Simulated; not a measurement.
## B2Pd (hypothetical): pressure against volume, fitted and tested on a withheld row

System: B2Pd (hypothetical), 2 B and 1 Pd in the cell, space group Fm-3m. From the study “B2Pd (hypothetical, Fm-3m): phonons against volume”.

Method: DFT PBE, scalar-relativistic, plane waves, PAW. Settings shared by all rows: cutoff 420 eV, 16×16×16 k-mesh, Methfessel-Paxton occupations, smearing width 0.15 eV. Imaginary modes appear at V/V0 = 0.97, 0.985, 1, 1.015, 1.03 and 1.05, so too few stable volumes remain for a free-energy fit. In a metal soft modes also hang on the k-mesh and the smearing, which were not converged here.

Each row is one run; the cell is scaled evenly and the fractional positions agree within 0.0002.

Computed values, one withheld (times on 4 threads of Arm Neoverse V2, shared host):

| volume (Å³/atom) | pressure (GPa) | time |
| --- | --- | --- |
| 10.383 | 6.71 | 0.88 s |
| 10.543 | 3.22 | 0.9 s |
| 10.864 | -2.95 | 1.7 s |
| 11.025 | ? | 1.2 s |
| 11.239 | -8.95 | 0.92 s |

**Question.** Fit the rows given and predict the pressure at volume = 11.025 Å³/atom.

**Law.** The bulk modulus is B = −dP/d ln V, and it changes with volume, so the pressure is fitted as a parabola in u = ln(V/10.864). In symbols, P = c0 + c1 u + c2 u², with pressure in GPa.

**Fit.** Least squares on 4 rows gives c0 = -2.9561, c1 = -192.325 and c2 = 464.023.

| volume (Å³/atom) | u | computed | fit | computed − fit |
| --- | --- | --- | --- | --- |
| 10.383 | -0.045285 | 6.71 | 6.705 | 0.005 |
| 10.543 | -0.029992 | 3.22 | 3.230 | -0.010 |
| 10.864 | 0 | -2.95 | -2.956 | 0.006 |
| 11.239 | 0.033935 | -8.95 | -8.948 | -0.002 |

At V = 10.864, where u = 0, the slope gives B = −dP/d ln V = 192 GPa. The fit crosses zero pressure at u = -0.0148, V = 10.7 Å³/atom.

**Prediction.** At volume = 11.025 Å³/atom, u = 0.014711, so the law predicts -5.685 GPa. The computed value is -5.67 GPa, 0.015 above the prediction (0.3 % of it). The row lies between fitted rows, so this is an interpolation.

[Hosts, paths, dates, database ids (printed as entryN), source tags and the programs' standing remarks are cut or masked in the printed files.]

[A step with changed settings may run another functional than the one named; its input shows which.]
